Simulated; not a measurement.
# Generalised stacking fault on (112) of a Nb-Li solid solution (54 atoms): cheaper and dearer calculations compared, part 2 of 3

One fixed geometry of generalised stacking fault on (112) of a Nb-Li solid solution (54 atoms) is solved on a ladder of settings. A setting counts as converged where the r.m.s. difference of forces stays under 1 % of the r.m.s. force.

Kohn-Sham DFT, PBE, PAW (set soft_2), plane waves.

The cell: 30 Nb and 24 Li. The cell is under 6 Å thick along one periodic direction. The host structure and its lattice constant were typed by rule, without a check against the phase diagram.

So far. Step 3 (Own harder PAW set (780 eV)): Forces differ from the reference by 0.15 meV/Å r.m.s., 0.031 % of their size. It took 6 min and 12 cycles; the reference's time can't be set against it, since the two runs asked for unlike analyses. Step 4 (Functional BLYP): Forces differ from the reference by 79 meV/Å r.m.s., 16 % of their size; the pressure by +2.5 GPa.

## (5) Support functions medium

With localised support functions most steps grow linearly with size, though the diagonalisation grows faster unless the density matrix is cut; this run measures error and cost at this size. The level medium gives here a grid of 36×24×108 points and a radius of 4.04 Å.

This step: Kohn-Sham DFT, PBE, PAW (set soft_2), localised support functions (medium).

Input file input.yaml:

```yaml
crystal:
  lattice:
    - [8.82021, 0.0, 0.0]
    - [0.0, 4.80111, 0.0]
    - [2.6951, 0.0, 25.14732]
  atoms:
    [... the 54 atom lines of step 2 ...]
kpoints:
  mp_grid: { grid: [2, 4, 1] }
hamiltonian:
  xc: pbe
scf:
  occupations: { method: methfessel_paxton, width: 0.15 }
  eigensolver: { kind: { support_functions: { accuracy: medium } } }
  mixing: { beta: 0.2 }
  max_iter: 150
output:
  forces: true
  stress: true
```

On the command line:

```
$ dft run input.yaml --threads 4 --pin off --max-ram 8192MiB --backend cpu --events-out ev --progress --plain --runs-dir out
```

Numbers of over 12 decimals in the logs are rounded to 6 here.

The program printed:

```text
Warning: scf.eigensolver.kind.support_functions: disabling space-group detection — the functions' gradient is summed over unrotated k-points, so no spatial operation reduces the k-mesh or symmetrises the density; time reversal is kept, so that k and −k are solved as one point where they differ and the mesh holds both, and exact exchange and, on two spinor components, a DFT+U term hold to it where the run has them: [...]
settings of this run that can trade accuracy for cost: scf.eigensolver.kind.support_functions [...]
[...]
Crystal: 54 atoms, lattice volume = 1064.908 Å³
Basis set: ecut = 420 eV, 20755 PW (Γ), exchange–correlation on 120×72×360 points (8 copies of the dense FFT grid, shifted against one another)
Bands: 278, of which v1, the nominal top of the filled ones, is band 231 counted from 1 (230 counted from 0)
Symmetry: 1 space group operations
k-points: 6 of 8 (time reversal used)
[...]
Eigensolver: Support functions (medium, 36×24×108 points, laid for a spacing of at most 0.246777 Å, radius 4.037190 Å, 2 species' potentials softened for the grid, 2 wholly corrected for its errors in the mean over positions, 2 with the egg-box correction, energy correction by stochastic trace)
[...]
SCF iter   1: F=—  HF=-141477.801955 eV  |F-HF|=—  |Δ(HF+E_count)|=         —  Δρ=7.66e-2  dr2=1.83e2  ethr=1.00e-1
[...]
SCF iter  19: F=—  HF=-141452.217787 eV  |F-HF|=—  |Δ(HF+E_count)|=   1.02e-3  S|Δr|=    0.00e0  Δρ=1.47e-5  dr2=2.35e-6  ethr=1.10e-9  κ⁻¹=9.9e-6(r=7)
SCF iter  20: F=-141452.218651 eV  HF=-141452.218651 eV  |F-HF|=6.50e-8  |Δ(HF+E_count)|=   8.64e-4  S|Δr|=    0.00e0  Δρ=6.15e-6  dr2=4.45e-7  ethr=5.09e-10
SCF 1 converged in 20 iterations: F = -141452.232706 eV  dr2 = 4.45e-7
[...]
SCF converged after 20 iterations
[...]
Free energy (F): -141452.232706 eV
[...]
Internal energy: -141452.220916 eV  (E = F + TS)
E sigma→0 (E₀):  -141452.229758 eV
Entropy (-TS):   -0.011789 eV (-0.218 meV/atom)
Fermi energy:    9.206938 eV
[...]
Σ components = -141452.232706   (vs F -141452.232706, Δ=0.00e0)
--- Forces (eV/Å), atoms counted from 1 ---
  atom   1  Nb    -0.50150893     0.04043263     0.58917814
  atom   2  Nb     0.27946203    -0.00642425     0.21912775
  atom   3  Li    -0.20446660    -0.06020713     0.19248304
  atom   4  Nb    -0.75360728     0.07791648    -0.22008512
[...]
atom  54  Li     0.17289106     0.00231046     0.10745678
  max |Σ_I F_I| component: 7.27e-3 eV/Å
--- Stress (GPa, compression-positive) ---
      -11.193353       0.031126       0.293104
        0.031126      -9.577007       0.039538
        0.293111       0.039538     -10.645047
  P = ⅓ Tr σ = -10.4718 GPa (-104.718 kbar)
--- Band table (eV; the first three rows and the last of 6) ---
[...]
guard bands above this table: 31 of the run's 278 bands (output.publish_guard_bands: true publishes all)
[...]
```

Wall time 2.9 min (4 threads of Arm Neoverse V1, shared host); peak memory 2 GiB.

The program notes that the band table was not solved further than the SCF left it and it switched symmetry off.

Keys that differ from the reference: support_functions.accuracy = "medium", scf.max_iter = 150 and scf.mixing.beta = 0.2.

Forces differ from the reference by 1.0 meV/Å r.m.s., 0.21 % of their size, well within a tolerance of 1 %; the energy by -0.56 meV/atom. It took 2.9 min and 20 cycles; the reference's time can't be set against it, since the two runs asked for unlike analyses.

## (6) Cutoff 300 eV

A lower cutoff means fewer plane waves; the question is what that does to the forces. It goes from 420 to 300 eV.

This step: Kohn-Sham DFT, PBE, PAW (set soft_2), plane waves.

input.yaml, the sections that differ from step 5:

```yaml
scf:
  occupations: { method: methfessel_paxton, width: 0.15 }
output:
  forces: true
  stress: true
  populations: intrinsic
  dos:
    method: { smearing: { sigma: 0.08 } }
    de: 0.1
    projected: { site_lists: { Li: [Li], Nb: [Nb] } }
  eigenvalues: true
basis:
  ecutwfc: "300 eV"
# crystal, kpoints, hamiltonian: as in step 5
```

The program printed:

```text
Warning: basis.ecutwfc = 300 eV is below the records' recommended 420 eV, and the density's cutoff is lower with it unless basis.ecutrho_ratio is high enough to keep the records' density cutoff: compare with a run at a higher cutoff
[...]
Crystal: 54 atoms, lattice volume = 1064.908 Å³
Basis set: ecut = 300 eV, 12569 PW (Γ), exchange–correlation on 100×60×288 points (8 copies of the dense FFT grid, shifted against one another)
Bands: 285, of which v1, the nominal top of the filled ones, is band 231 counted from 1 (230 counted from 0)
Symmetry: 1 space group operations
[...]
k-points: 6 of 8 (time reversal used)
[...]
SCF iter   1: F=—  HF=-141451.475458 eV  |F-HF|=—  |Δ(HF+E_count)|=         —  Δρ=1.04e-2  dr2=4.60e1  ethr=1.77e-3  ⟨swp⟩=9.5  Hψ=7644  notcnv=0
[...]
SCF iter   9: F=-141451.160506 eV  HF=-141451.160506 eV  |F-HF|=4.56e-8  |Δ(HF+E_count)|=   3.35e-8  S|Δr|=    0.00e0  Δρ=1.17e-6  dr2=5.89e-8  ethr=2.16e-11  ⟨swp⟩=11.0  Hψ=6247  notcnv=0
SCF 1 converged in 9 iterations: F = -141451.160506 eV  dr2 = 5.89e-8
[...]
SCF converged after 9 iterations
[...]
Free energy (F): -141451.160506 eV
[...]
Internal energy: -141451.148323 eV  (E = F + TS)
E sigma→0 (E₀):  -141451.157461 eV
Entropy (-TS):   -0.012184 eV (-0.226 meV/atom)
Fermi energy:    9.208334 eV
[...]
--- Forces (eV/Å), atoms counted from 1 ---
  atom   1  Nb    -0.49966936     0.03977297     0.58730533
  atom   2  Nb     0.27763910    -0.00607626     0.21951983
  atom   3  Li    -0.20204871    -0.05977786     0.19308131
  atom   4  Nb    -0.75153034     0.07723187    -0.22277525
  atom   5  Nb     0.72266151    -0.03967939    -0.40921389
  atom   6  Li     0.10072895    -0.00508269    -0.16466512
  atom   7  Li    -0.17224713    -0.04081530     0.01785485
  atom   8  Li     0.31743930     0.00224127    -0.25379752
  atom   9  Nb     1.41067678     0.02000546    -1.53417689
  atom  10  Nb    -0.32745285    -0.00895940     0.13778897
  atom  11  Li    -0.26773923    -0.00456557     0.08936594
  atom  12  Li    -0.00040387     0.00992442    -0.17431400
  atom  13  Nb    -2.12362222     0.01317018    -1.11769962
  atom  14  Nb     1.79696160    -0.01346817    -1.22075409
[...]
atom  53  Li    -0.16768859    -0.01247786     0.29751119
  atom  54  Li     0.17127551     0.00228313     0.10917225
  max |Σ_I F_I| component: 7.89e-5 eV/Å
--- Stress (GPa, compression-positive) ---
      -11.255462       0.031925       0.285010
        0.031925      -9.587108       0.040516
        0.285010       0.040516     -10.662778
  P = ⅓ Tr σ = -10.5018 GPa (-105.018 kbar)
--- Band table (eV; the first three rows and the last of 6) ---
[...]
--- intrinsic populations: 54 sites ---
  site symbol       q [e]
     0     Nb     13.1347
     1     Nb     13.3747
     2     Li      2.6151
[...]
53     Li      2.6427
  spilling = -0.000000 (of n_electrons = 462.000000)
```

The job ended after 66 s (4 threads; peak memory 3 GiB).

The program notes that the cutoff lies under the one recommended for these potentials.

Forces differ from the reference by 1.2 meV/Å r.m.s., 0.24 % of their size, well within a tolerance of 1 %; the energy by +19 meV/atom. The setting is coarser than the default on purpose.

## (7) Γ point alone

Γ alone is the cheapest sampling; it is sound only if the cell is large enough.

input.yaml, the sections that differ from step 6:

```yaml
kpoints:
  mp_grid: { grid: [1, 1, 1] }
output:
  forces: true
  stress: true
  populations: true
  dos:
    method: { smearing: { sigma: 0.1 } }
    de: 0.1
    projected: { site_lists: { Li: [Li], Nb: [Nb] } }
  eigenvalues: true
# crystal, hamiltonian, scf: as in step 6
# basis: removed
```

The program printed:

```text
[...]
Crystal: 54 atoms, lattice volume = 1064.908 Å³
Basis set: ecut = 420 eV, 20755 PW (Γ), exchange–correlation on 120×72×360 points (8 copies of the dense FFT grid, shifted against one another)
Bands: 285, of which v1, the nominal top of the filled ones, is band 231 counted from 1 (230 counted from 0)
Symmetry: 1 space group operations
[...]
k-points: 1
[...]
SCF iter   1: F=—  HF=-141464.813325 eV  |F-HF|=—  |Δ(HF+E_count)|=         —  Δρ=1.92e-2  dr2=7.65e1  ethr=1.77e-3  ⟨swp⟩=13.0  Hψ=1477  notcnv=0
[...]
SCF iter  11: F=-141463.401648 eV  HF=-141463.401648 eV  |F-HF|=3.55e-8  |Δ(HF+E_count)|=   2.24e-8  S|Δr|=    0.00e0  Δρ=1.04e-6  dr2=4.59e-8  ethr=2.16e-11  ⟨swp⟩=12.0  Hψ=1048  notcnv=0
SCF 1 converged in 11 iterations: F = -141463.401648 eV  dr2 = 4.59e-8
[...]
SCF converged after 11 iterations
[...]
Free energy (F): -141463.401648 eV
[...]
Internal energy: -141463.337143 eV  (E = F + TS)
E sigma→0 (E₀):  -141463.385522 eV
Entropy (-TS):   -0.064505 eV (-1.195 meV/atom)
Fermi energy:    9.254791 eV
[...]
--- Forces (eV/Å), atoms counted from 1 ---
  atom   1  Nb    -0.35096218     0.05004901    -1.41789527
  atom   2  Nb    -0.22607485     0.01435120     1.03419362
  atom   3  Li    -0.26981867    -0.05123419     0.28549995
  atom   4  Nb    -0.20342283     0.03948220    -1.16771639
  atom   5  Nb     0.73794757    -0.05054017     1.93879660
  atom   6  Li     0.15536372    -0.00530320    -0.22725994
  atom   7  Li    -0.42305881    -0.03596118    -0.27031396
  atom   8  Li     0.50038006     0.00507835    -0.33536895
  atom   9  Nb     1.60633412     0.03320098    -1.91563888
  atom  10  Nb    -1.89803146    -0.00725610    -0.49536800
  atom  11  Li    -0.11582648    -0.00092077    -0.01015996
  atom  12  Li     0.08168188     0.00641987    -0.24296846
  atom  13  Nb    -0.68485964     0.01451438     0.35404293
  atom  14  Nb     2.17283055    -0.00913949    -1.86618154
[...]
atom  53  Li    -0.24162612    -0.01340497     0.28767041
  atom  54  Li     0.30057464    -0.00303807     0.10944067
  max |Σ_I F_I| component: 8.56e-5 eV/Å
--- Stress (GPa, compression-positive) ---
       -9.315949       0.036511       4.540647
        0.036511     -22.680403       0.046188
        4.540647       0.046188      -5.793727
  P = ⅓ Tr σ = -12.5967 GPa (-125.967 kbar)
--- Band table (eV) ---
[...]
--- Löwdin populations: 54 sites ---
  site symbol       q [e]
     0     Nb     13.0330
     1     Nb     13.2027
     2     Li      2.6461
[...]
53     Li      2.6198
  spilling = 0.008048 (of n_electrons = 462.000000)
```

Run time: 12 s. Hardware: 4 threads; peak memory 1.2 GiB.

Forces differ from the reference by 630 meV/Å r.m.s., 129 % of their size, far over a tolerance of 1 %; the energy by -207 meV/atom and the pressure by -2.1 GPa. The setting is coarser than the default on purpose.

## (8) Cutoff 350 eV

A lower cutoff means fewer plane waves; the question is what that does to the forces. It goes from 420 to 350 eV.

Edit input.yaml of step 7 so:

```diff
@@ -8,3 +8,3 @@
 kpoints:
-  mp_grid: { grid: [1, 1, 1] }
+  mp_grid: { grid: [2, 4, 1] }
 hamiltonian:
@@ -22 +22,3 @@
   eigenvalues: true
+basis:
+  ecutwfc: "350 eV"
```

The program printed:

```text
[...]
Crystal: 54 atoms, lattice volume = 1064.908 Å³
Basis set: ecut = 350 eV, 15871 PW (Γ), exchange–correlation on 108×60×320 points (8 copies of the dense FFT grid, shifted against one another)
Bands: 285, of which v1, the nominal top of the filled ones, is band 231 counted from 1 (230 counted from 0)
Symmetry: 1 space group operations
[...]
k-points: 6 of 8 (time reversal used)
[...]
SCF iter   1: F=—  HF=-141452.464457 eV  |F-HF|=—  |Δ(HF+E_count)|=         —  Δρ=1.03e-2  dr2=4.63e1  ethr=1.77e-3  ⟨swp⟩=9.7  Hψ=8107  notcnv=0
[...]
SCF iter   8: F=—  HF=-141452.139341 eV  |F-HF|=—  |Δ(HF+E_count)|=   4.77e-7  S|Δr|=    0.00e0  Δρ=3.69e-6  dr2=6.04e-7  ethr=1.37e-9  ⟨swp⟩=2.0  Hψ=2085  notcnv=0  defer=2
SCF iter   9: F=-141452.139341 eV  HF=-141452.139341 eV  |F-HF|=5.05e-8  |Δ(HF+E_count)|=   2.79e-8  S|Δr|=    0.00e0  Δρ=1.20e-6  dr2=6.45e-8  ethr=2.16e-11  ⟨swp⟩=11.3  Hψ=6562  notcnv=0
SCF 1 converged in 9 iterations: F = -141452.139341 eV  dr2 = 6.45e-8
[...]
SCF converged after 9 iterations
[...]
Free energy (F): -141452.139341 eV
[...]
Internal energy: -141452.127375 eV  (E = F + TS)
E sigma→0 (E₀):  -141452.136349 eV
Entropy (-TS):   -0.011966 eV (-0.222 meV/atom)
Fermi energy:    9.207021 eV
[...]
Σ components = -141452.139341   (vs F -141452.139341, Δ=0.00e0)
--- Forces (eV/Å), atoms counted from 1 ---
  atom   1  Nb    -0.50025311     0.04062606     0.58923043
  atom   2  Nb     0.28015071    -0.00643190     0.21962049
  atom   3  Li    -0.20207901    -0.06011871     0.19310005
  atom   4  Nb    -0.75367693     0.07783666    -0.22154853
[...]
atom  54  Li     0.17028667     0.00228864     0.10913908
  max |Σ_I F_I| component: 1.13e-4 eV/Å
--- Stress (GPa, compression-positive) ---
      -11.229605       0.031320       0.288340
        0.031320      -9.575242       0.039439
        0.288340       0.039439     -10.652816
  P = ⅓ Tr σ = -10.4859 GPa (-104.859 kbar)
--- Band table (eV; the first three rows and the last of 6) ---
[...]
--- Löwdin populations: 54 sites ---
  site symbol       q [e]
     0     Nb     13.0508
     1     Nb     13.2327
     2     Li      2.6001
[...]
53     Li      2.6263
  spilling = 0.008268 (of n_electrons = 462.000000)
```

Run time: 77 s. Hardware: 4 threads; peak memory 3.6 GiB; 5 min of CPU time.

Forces differ from the reference by 0.30 meV/Å r.m.s., 0.062 % of their size, well within a tolerance of 1 %; the energy by +1.2 meV/atom.

## (9) Functional RPBE

This functional strengthens the gradient correction of exchange, which tends to weaken binding against PBE.

This step: Kohn-Sham DFT, RPBE, PAW (set soft_2), plane waves.

Edit input.yaml of step 8 so:

```diff
@@ -10,3 +10,3 @@
 hamiltonian:
-  xc: pbe
+  xc: rpbe
 scf:
@@ -22,3 +22 @@
   eigenvalues: true
-basis:
-  ecutwfc: "350 eV"
```

The program printed:

```text
[...]
Crystal: 54 atoms, lattice volume = 1064.908 Å³
Basis set: ecut = 420 eV, 20755 PW (Γ), exchange–correlation on 120×72×360 points (8 copies of the dense FFT grid, shifted against one another)
Bands: 285, of which v1, the nominal top of the filled ones, is band 231 counted from 1 (230 counted from 0)
Symmetry: 1 space group operations
[...]
k-points: 6 of 8 (time reversal used)
[...]
SCF iter   1: F=—  HF=-141678.969885 eV  |F-HF|=—  |Δ(HF+E_count)|=         —  Δρ=1.04e-2  dr2=4.67e1  ethr=1.77e-3  ⟨swp⟩=9.8  Hψ=7514  notcnv=0
[...]
SCF iter   8: F=—  HF=-141678.649272 eV  |F-HF|=—  |Δ(HF+E_count)|=   2.67e-7  S|Δr|=    0.00e0  Δρ=4.36e-6  dr2=7.87e-7  ethr=1.27e-9  ⟨swp⟩=2.0  Hψ=2075  notcnv=0  defer=4
SCF iter   9: F=-141678.649272 eV  HF=-141678.649272 eV  |F-HF|=8.04e-8  |Δ(HF+E_count)|=   3.89e-8  S|Δr|=    0.00e0  Δρ=1.36e-6  dr2=9.93e-8  ethr=2.16e-11  ⟨swp⟩=9.7  Hψ=7323  notcnv=0
SCF 1 converged in 9 iterations: F = -141678.649272 eV  dr2 = 9.93e-8
[...]
SCF converged after 9 iterations
[...]
Free energy (F): -141678.649272 eV
[...]
Internal energy: -141678.637518 eV  (E = F + TS)
E sigma→0 (E₀):  -141678.646333 eV
Entropy (-TS):   -0.011753 eV (-0.218 meV/atom)
Fermi energy:    9.294507 eV
[...]
Σ components = -141678.649272   (vs F -141678.649272, Δ=0.00e0)
--- Forces (eV/Å), atoms counted from 1 ---
  atom   1  Nb    -0.49366249     0.04163390     0.58844435
  atom   2  Nb     0.24839278    -0.00739843     0.24982946
  atom   3  Li    -0.20651718    -0.06207250     0.20756446
  atom   4  Nb    -0.70812647     0.08029713    -0.23105815
[...]
atom  54  Li     0.18217658     0.00245497     0.11830550
  max |Σ_I F_I| component: 1.39e-4 eV/Å
--- Stress (GPa, compression-positive) ---
       -9.520138       0.030550       0.300195
        0.030550      -7.877686       0.039520
        0.300195       0.039520      -8.942088
  P = ⅓ Tr σ = -8.7800 GPa (-87.800 kbar)
--- Band table (eV; the first three rows and the last of 6) ---
[...]
--- Löwdin populations: 54 sites ---
  site symbol       q [e]
     0     Nb     13.0479
     1     Nb     13.2297
     2     Li      2.6038
[...]
53     Li      2.6299
  spilling = 0.008256 (of n_electrons = 462.000000)
```

It took 1.8 min on 4 threads; peak memory 4.5 GiB; 6.7 min of CPU time.

Forces differ from the reference by 22 meV/Å r.m.s., 4.6 % of their size; the pressure by +1.7 GPa.

## (10) Support functions low

The level low is asked for. Here it resolves to the same grid and radius as in the run with support functions medium, so the basis is not new.

This step: Kohn-Sham DFT, PBE, PAW (set soft_2), localised support functions (low).

input.yaml, the sections that differ from step 9:

```yaml
hamiltonian:
  xc: pbe
scf:
  occupations: { method: methfessel_paxton, width: 0.15 }
  eigensolver: { kind: { support_functions: { accuracy: low } } }
  mixing: { beta: 0.2 }
  max_iter: 150
output:
  forces: true
  stress: true
# crystal, kpoints: as in step 9
```

The program printed:

```text
[...]
Crystal: 54 atoms, lattice volume = 1064.908 Å³
Basis set: ecut = 420 eV, 20755 PW (Γ), exchange–correlation on 120×72×360 points (8 copies of the dense FFT grid, shifted against one another)
Bands: 278, of which v1, the nominal top of the filled ones, is band 231 counted from 1 (230 counted from 0)
Symmetry: 1 space group operations
k-points: 6 of 8 (time reversal used)
[...]
Eigensolver: Support functions (low, 36×24×108 points, laid for a spacing of at most 0.246777 Å, radius 4.037190 Å, 2 species' potentials softened for the grid, 2 wholly corrected for its errors in the mean over positions, 2 with the egg-box correction, energy correction by stochastic trace)
[...]
SCF iter   1: F=—  HF=-141477.801955 eV  |F-HF|=—  |Δ(HF+E_count)|=         —  Δρ=7.66e-2  dr2=1.83e2  ethr=1.00e-1
[...]
SCF iter  17: F=—  HF=-141452.215526 eV  |F-HF|=—  |Δ(HF+E_count)|=   1.57e-3  S|Δr|=    0.00e0  Δρ=2.99e-5  dr2=1.14e-5  ethr=1.32e-8  κ⁻¹=2.2e-6(r=7)
SCF iter  18: F=-141452.216763 eV  HF=-141452.216765 eV  |F-HF|=2.01e-6  |Δ(HF+E_count)|=   1.24e-3  S|Δr|=    0.00e0  Δρ=2.34e-5  dr2=5.06e-6  ethr=2.47e-9
SCF 1 converged in 18 iterations: F = -141452.232648 eV  dr2 = 5.06e-6
[...]
SCF converged after 18 iterations
[...]
Free energy (F): -141452.232648 eV
[...]
Internal energy: -141452.220873 eV  (E = F + TS)
E sigma→0 (E₀):  -141452.229704 eV
Entropy (-TS):   -0.011775 eV (-0.218 meV/atom)
Fermi energy:    9.206987 eV
[...]
Σ components = -141452.232648   (vs F -141452.232648, Δ=0.00e0)
--- Forces (eV/Å), atoms counted from 1 ---
  atom   1  Nb    -0.50125377     0.04038649     0.58902247
  atom   2  Nb     0.27887645    -0.00629677     0.21947684
  atom   3  Li    -0.20454108    -0.06023584     0.19249192
  atom   4  Nb    -0.75295290     0.07793174    -0.22031173
[...]
atom  54  Li     0.17295441     0.00232664     0.10751233
  max |Σ_I F_I| component: 8.13e-3 eV/Å
--- Stress (GPa, compression-positive) ---
      -11.192657       0.031088       0.293192
        0.031088      -9.576103       0.039548
        0.293199       0.039548     -10.644288
  P = ⅓ Tr σ = -10.4710 GPa (-104.710 kbar)
--- Band table (eV; the first three rows and the last of 6) ---
[...]
```

The job ended after 2.7 min (4 threads; peak memory 2 GiB; 10 min of CPU time).

Keys that differ from the reference: support_functions.accuracy = "low", scf.max_iter = 150 and scf.mixing.beta = 0.2.

Forces differ from the reference by 1.1 meV/Å r.m.s., 0.22 % of their size, well within a tolerance of 1 %; the energy by -0.56 meV/atom. It took 2.7 min and 18 cycles; the reference's time can't be set against it, since the two runs asked for unlike analyses.

[end of part 2 of 3]

[Logs are printed without paths, hosts, clocks, repeated set-up lines and the standing remarks that a program may print on its own settings, such as how far it seeks lower states.]

[Hosts, paths, dates, database ids (printed as entryN), source tags and the programs' standing remarks are cut or masked in the printed files.]
